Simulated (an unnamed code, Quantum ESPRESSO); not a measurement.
# Hf3CoO8 in the doped fluorite structure: trends of the computed U, part 2 of 2

Aim: see how the computed U of Hf and Co in Hf3CoO8 in the doped fluorite structure follows the conditions that the steps change.

functionals named at each step; plane waves, U on orthogonalised atomic orbitals unless named otherwise, collinear spin, no spin–orbit coupling.

So far, computed U (eV): step 4 (PBEsol, q = 0 alone, QE, GBRV) 2.94.

**7. PBEsol, q-mesh 2×2×2, with V, QE, GBRV**

Level of this step: PBEsol with U on Hf d by linear response, U on Co d by linear response, V(Hf–O) computed and V(Co–O) computed, ortho-atomic projectors, GBRV potentials (Quantum ESPRESSO).

With the ligand p shell among the responding shells, the off-diagonal response gives the inter-site V too, and the on-site U can change with the larger space. hp.x does this by perturbation theory on a saved ground state with a vanishing U.

Contents of hp.in:

```
&inputhp
  prefix = 'pw'
  outdir = './tmp/'
  nq1 = 2, nq2 = 2, nq3 = 2
  conv_thr_chi = 1.0e-06
  iverbosity = 2
/
```

The run is started by

```console
> OMP_NUM_THREADS=1 mpirun -n 16 hp.x -nk 16 -in hp.in > hp.out
```

The log of the run:

```text
[banner, memory and clock lines left out]
Program HP v.7.5 starts
[...]
Calculation of Hubbard parameters using the HP code based on DFPT
[...]
Exchange-correlation= PBESOL
[...]
unit-cell volume          =      830.7713 (a.u.)^3
     number of atoms/cell      =            12
[...]
Input Hubbard parameters (in eV):
[...]
The grid of q-points ( 2, 2, 2)  (  6 q-points ) :
[...]
Calculation for q #   1 = (   0.0000000   0.0000000   0.0000000 )
[...]
unit-cell volume          =     830.7713 (a.u.)^3
     number of atoms/cell      =           12
[...]
number of electrons       =       101.00
     number of Kohn-Sham states=           63
     kinetic-energy cutoff     =      45.0000  Ry
     charge density cutoff     =     360.0000  Ry
     Exchange-correlation= PBESOL
[...]
Hubbard projectors: ortho-atomic
[...]
16 Sym. Ops., with inversion, found
[...]
number of k points=    18  Fermi-Dirac smearing, width (Ry)=  0.0037
[...]
Number of occupied Hubbard levels =   50.5600
     Atomic wfc used for Hubbard projectors are orthogonalized
[...]
atom #  5   q point #   4   iter #   6
      chi:   1   0.0113910571   residue:    0.0003627922
      chi:   2   0.0113910571   residue:    0.0003627922
      chi:   3   0.0113910571   residue:    0.0003627922
[...]
atom #  5   q point #   4   iter #   7
[...]
atom #  5   q point #   4   iter #   8
[...]
atom #  5   q point #   4   iter #  20
[...]
atom #  5   q point #   4   iter #  21
[...]
chi:  11  -0.0011371283   residue:    0.0000000201
      chi:  12  -0.0011371283   residue:    0.0000000201
[...]
CONVERGENCE HAS BEEN REACHED
[...]
q #   1 =  0.000000000   0.000000000   0.000000000
[...]
q #   2 =  0.000000000   0.000000000  -0.500000000
[...]
q #   3 =  0.000000000  -0.500000000  -0.500000000
[...]
q #   4 = -0.500000000  -0.500000000  -0.500000000
[...]
Post-processing calculation of Hubbard parameters ...
[...]
```

The response of each shell:

| site | electrons | χ₀ (1/eV) | χ (1/eV) | U (eV) |
| --- | --- | --- | --- | --- |
| Hf (site 1 of hp.x) | 1.913 | -0.2562 | -0.1463 | 3.27 |
| Hf (site 2 of hp.x) | 1.913 | -0.2562 | -0.1463 | 3.27 |
| Hf (site 3 of hp.x) | 1.913 | -0.2562 | -0.1463 | 3.27 |
| Co (site 4 of hp.x) | 7.279 | -1.838 | -0.1087 | 9.05 |
| O (site 5 of hp.x) | 4.693 | -0.2476 | -0.07588 | 9.58 |
| O (site 6 of hp.x) | 4.693 | -0.2476 | -0.07588 | 9.58 |
| O (site 7 of hp.x) | 4.693 | -0.2476 | -0.07588 | 9.58 |
| O (site 8 of hp.x) | 4.693 | -0.2476 | -0.07588 | 9.58 |
| O (site 9 of hp.x) | 4.693 | -0.2476 | -0.07588 | 9.58 |
| O (site 10 of hp.x) | 4.693 | -0.2476 | -0.07588 | 9.58 |
| O (site 11 of hp.x) | 4.693 | -0.2476 | -0.07588 | 9.58 |
| O (site 12 of hp.x) | 4.693 | -0.2476 | -0.07588 | 9.58 |

For Hf the on-site elements alone give 1/χ₀ − 1/χ = 2.93 eV, and the program reports 3.27 eV from the full matrices.

Inter-site terms:

| pair | distance (Å) | V (eV) |
| --- | --- | --- |
| Hf–O | 2.16 | 0.73 |

Hubbard_parameters.dat:

```text
=-------------------------------------------------------------------------------=

                                 Hubbard U parameters:

       site n.  type  label  spin  new_type  new_label  manifold  Hubbard U (eV)
         1        1   Hf       1      1         Hf         5d       3.2727
         2        1   Hf       1      1         Hf         5d       3.2727
         3        1   Hf       1      1         Hf         5d       3.2727
         4        2   Co       1      2         Co         3d       9.0507
         5        3   O        1      3         O          2p       9.5826
         6        3   O        1      3         O          2p       9.5826
         7        3   O        1      3         O          2p       9.5826
         8        3   O        1      3         O          2p       9.5826
         9        3   O        1      3         O          2p       9.5826
        10        3   O        1      3         O          2p       9.5826
        11        3   O        1      3         O          2p       9.5826
        12        3   O        1      3         O          2p       9.5826

  =-------------------------------------------------------------------------------=

                           Hubbard V parameters:
                      (adapted for a supercell 3x3x3)

            Atom 1     Atom 2    Distance (Bohr)  Hubbard V (eV)

             1 Hf       1 Hf        0.000000        3.2727
             1 Hf      72 O         4.090617        0.7259
             1 Hf      70 O         4.090617        0.7259
             1 Hf      67 O         4.090617        0.7259
             1 Hf      66 O         4.090617        0.7259
             1 Hf      11 O         4.090617        0.7259
             1 Hf       9 O         4.090617        0.7259
             1 Hf       8 O         4.090617        0.7259
             1 Hf       5 O         4.090617        0.7259
             1 Hf     194 Hf        6.647303        0.0041
             1 Hf     171 Hf        6.647303        0.0041
             1 Hf      98 Hf        6.647303        0.0041
             1 Hf      75 Hf        6.647303        0.0041
             1 Hf     208 Co        6.647303        0.0221
             1 Hf     196 Co        6.647303        0.0221
             1 Hf      63 Hf        6.647303        0.0041
             1 Hf     172 Co        6.647303        0.0221
             1 Hf      62 Hf        6.647303        0.0041
             1 Hf       4 Co        6.647303        0.0221
             1 Hf       3 Hf        6.647303        0.0041
             1 Hf       2 Hf        6.647303        0.0041
             1 Hf     201 O         7.764084       -0.0408
             1 Hf     179 O         7.764084       -0.0408
             1 Hf     165 O         7.764084       -0.0408
             1 Hf     140 O         7.764084       -0.0408
             1 Hf     103 O         7.764084       -0.0408
             1 Hf      78 O         7.764084       -0.0408
             1 Hf      58 O         7.764084       -0.0408
             1 Hf      30 O         7.764084       -0.0408
             1 Hf     197 O         7.764084       -0.0408
             1 Hf     173 O         7.764084       -0.0408
             1 Hf     164 O         7.764084       -0.0408
             1 Hf     143 O         7.764084       -0.0408
             1 Hf     108 O         7.764084       -0.0408
             1 Hf      84 O         7.764084       -0.0408
             1 Hf      55 O         7.764084       -0.0408
             1 Hf      34 O         7.764084       -0.0408
             1 Hf      12 O         7.845928       -0.0787
             1 Hf      10 O         7.845928       -0.0787
             1 Hf       7 O         7.845928       -0.0787
             1 Hf       6 O         7.845928       -0.0787
             1 Hf      71 O         7.845928       -0.0787
             1 Hf      69 O         7.845928       -0.0787
             1 Hf      68 O         7.845928       -0.0787
             1 Hf      65 O         7.845928       -0.0787
```

U on Hf is 3.27 eV. No earlier run differs from this one in a single respect, so no shift is read off.

Spin is switched off in this run, so a non-magnetic state is imposed, not found.

**8. PBEsol, q-mesh 2×2×2, from U = 3 eV, QE, GBRV**

The response is now measured on a state that already has a U. Where the value that comes out equals the one put in, U is self-consistent. hp.x does this by perturbation theory on a saved ground state with the starting U. Its pw.x runs are not shown.

hp.in is that of step 7.

The log of the run:

```text
[banner, memory and clock lines left out]
Program HP v.7.5 starts
[...]
Calculation of Hubbard parameters using the HP code based on DFPT
[...]
Exchange-correlation= PBESOL
[...]
unit-cell volume          =      830.7713 (a.u.)^3
     number of atoms/cell      =            12
[...]
Input Hubbard parameters (in eV):
[...]
The grid of q-points ( 2, 2, 2)  (  6 q-points ) :
[...]
atom #  4   q point #   4   iter #  15
[...]
chi:   3   0.0000000000   residue:    0.0000000000
      chi:   4  -0.1069129167   residue:    0.0000005965
[...]
CONVERGENCE HAS BEEN REACHED
[...]
q #   1 =  0.000000000   0.000000000   0.000000000
[...]
q #   2 =  0.000000000   0.000000000  -0.500000000
[...]
q #   3 =  0.000000000  -0.500000000  -0.500000000
[...]
q #   4 = -0.500000000  -0.500000000  -0.500000000
[...]
Post-processing calculation of Hubbard parameters ...
[...]
```

Site by site:

| site | electrons | χ₀ (1/eV) | χ (1/eV) | U (eV) |
| --- | --- | --- | --- | --- |
| Hf (site 1 of hp.x) | 1.784 | -0.2299 | -0.1380 | 2.89 |
| Hf (site 2 of hp.x) | 1.784 | -0.2299 | -0.1380 | 2.89 |
| Hf (site 3 of hp.x) | 1.784 | -0.2299 | -0.1380 | 2.89 |
| Co (site 4 of hp.x) | 7.291 | -1.887 | -0.1076 | 8.69 |

For Hf the on-site elements alone give 1/χ₀ − 1/χ = 2.89 eV, and the program reports 2.89 eV from the full matrices.

U on Hf is 2.89 eV. No earlier run differs from this one in a single respect, so no shift is read off.

Spin is switched off in this run, so a non-magnetic state is imposed, not found.

**9. PBEsol, q-mesh 2×2×2, atomic projectors, QE, GBRV**

The orbitals on which electrons are counted define U, so another set of projectors gives another number. hp.x does this by perturbation theory on a saved ground state with a vanishing U. Its pw.x runs are not shown.

hp.in is that of step 8.

The log of the run:

```text
[banner, memory and clock lines left out]
Program HP v.7.5 starts
[...]
Calculation of Hubbard parameters using the HP code based on DFPT
[...]
Exchange-correlation= PBESOL
[...]
unit-cell volume          =      830.7713 (a.u.)^3
     number of atoms/cell      =            12
[...]
Input Hubbard parameters (in eV):
[...]
The grid of q-points ( 2, 2, 2)  (  6 q-points ) :
[...]
atom #  4   q point #   4   iter #  15
[...]
chi:   3  -0.0000000000   residue:    0.0000000000
      chi:   4  -0.1091225026   residue:    0.0000005787
[...]
CONVERGENCE HAS BEEN REACHED
[...]
q #   1 =  0.000000000   0.000000000   0.000000000
[...]
q #   2 =  0.000000000   0.000000000  -0.500000000
[...]
q #   3 =  0.000000000  -0.500000000  -0.500000000
[...]
q #   4 = -0.500000000  -0.500000000  -0.500000000
[...]
Post-processing calculation of Hubbard parameters ...
[...]
```

The response of each shell:

| site | electrons | χ₀ (1/eV) | χ (1/eV) | U (eV) |
| --- | --- | --- | --- | --- |
| Hf (site 1 of hp.x) | 3.750 | -0.3582 | -0.2166 | 1.82 |
| Hf (site 2 of hp.x) | 3.750 | -0.3582 | -0.2166 | 1.82 |
| Hf (site 3 of hp.x) | 3.750 | -0.3582 | -0.2166 | 1.82 |
| Co (site 4 of hp.x) | 7.628 | -1.593 | -0.1095 | 8.44 |

For Hf the on-site elements alone give 1/χ₀ − 1/χ = 1.82 eV, and the program reports 1.82 eV from the full matrices.

U on Hf is 1.82 eV. No earlier run differs from this one in a single respect, so no shift is read off.

Spin is switched off in this run, so a non-magnetic state is imposed, not found.

**10. PBEsol, q-mesh 2×2×2, isotropic strain to volume × 0.95, QE, GBRV**

A change of volume alters both the overlap and the screening, so U need not stay put. hp.x does this by perturbation theory on a saved ground state with a vanishing U. Its pw.x runs are not shown.

The cell differs from that of the last finished run.

hp.in is that of step 9.

The log of the run:

```text
[banner, memory and clock lines left out]
Program HP v.7.5 starts
[...]
Calculation of Hubbard parameters using the HP code based on DFPT
[...]
Exchange-correlation= PBESOL
[...]
unit-cell volume          =      789.2327 (a.u.)^3
     number of atoms/cell      =            12
[...]
Input Hubbard parameters (in eV):
[...]
The grid of q-points ( 2, 2, 2)  (  6 q-points ) :
[...]
atom #  4   q point #   4   iter #  15
[...]
chi:   3   0.0000000000   residue:    0.0000000000
      chi:   4  -0.1068643889   residue:    0.0000006979
[...]
CONVERGENCE HAS BEEN REACHED
[...]
q #   1 =  0.000000000   0.000000000   0.000000000
[...]
q #   2 =  0.000000000   0.000000000  -0.500000000
[...]
q #   3 =  0.000000000  -0.500000000  -0.500000000
[...]
q #   4 = -0.500000000  -0.500000000  -0.500000000
[...]
Post-processing calculation of Hubbard parameters ...
[...]
```

Bare and screened response, and U:

| site | electrons | χ₀ (1/eV) | χ (1/eV) | U (eV) |
| --- | --- | --- | --- | --- |
| Hf (site 1 of hp.x) | 1.969 | -0.2484 | -0.1442 | 2.90 |
| Hf (site 2 of hp.x) | 1.969 | -0.2484 | -0.1442 | 2.90 |
| Hf (site 3 of hp.x) | 1.969 | -0.2484 | -0.1442 | 2.90 |
| Co (site 4 of hp.x) | 7.276 | -1.718 | -0.1076 | 8.63 |

For Hf the on-site elements alone give 1/χ₀ − 1/χ = 2.91 eV, and the program reports 2.90 eV from the full matrices.

U on Hf is 2.90 eV. No earlier run differs from this one in a single respect, so no shift is read off.

Spin is switched off in this run, so a non-magnetic state is imposed, not found.

**11. Side by side**

| run | k-mesh | state of the response | U(Hf) (eV) | U(Co) (eV) |
| --- | --- | --- | --- | --- |
| PBEsol, q = 0 alone, QE, GBRV | 4×4×4 | spin switched off | 2.94 | 7.93 |
| PBEsol, q-mesh 2×2×2, with V, QE, GBRV | 4×4×4 | spin switched off | 3.27 | 9.05 |
| PBEsol, q-mesh 2×2×2, from U = 3 eV, QE, GBRV | 4×4×4 | spin switched off | 2.89 | 8.69 |
| PBEsol, q-mesh 2×2×2, atomic projectors, QE, GBRV | 4×4×4 | spin switched off | 1.82 | 8.44 |
| PBEsol, q-mesh 2×2×2, isotropic strain to volume × 0.95, QE, GBRV | 4×4×4 | spin switched off | 2.90 | 8.63 |

**12. Results**

- V to the nearest ligands (q-mesh 2×2×2): 0.73 eV
- range of U(Hf) over these recipes: 1.82 to 3.27 eV

What this shows: Linear response puts U for Hf in Hf3CoO8 in the doped fluorite structure at 2.9 eV (PBEsol, q = 0 alone, QE, GBRV), and the recipes tried spread from 1.8 to 3.3 eV. With q = 0 alone hp.x shifts all images of a site together, so that value is not converged; nor was the finest mesh tested against a denser one. As a rule V settles more slowly with the mesh of wavevectors than U does. The magnetic states on which the responses were measured: spin switched off; 1 start finished among the 1 run to choose the order. Where spin is off, a magnetic state at the computed U was not tried and could lie lower. The cell was built from a prototype and relaxed; a distortion that needs a larger cell, or another structure that the compound may prefer, is not captured.

[Logs and program files are shortened in this print: banners, set-up blocks, solver, clock and traceback lines can be left out without a mark of their own.]

[Logs are printed without paths, hosts, clocks, repeated set-up lines and the standing remarks that a program may print on its own settings, such as how far it seeks lower states.]

[Hosts, paths, dates, database ids (printed as entryN), source tags and the programs' standing remarks are cut or masked in the printed files.]

[Where a cell is said to come from a database of computed structures, the database is the Materials Project.]
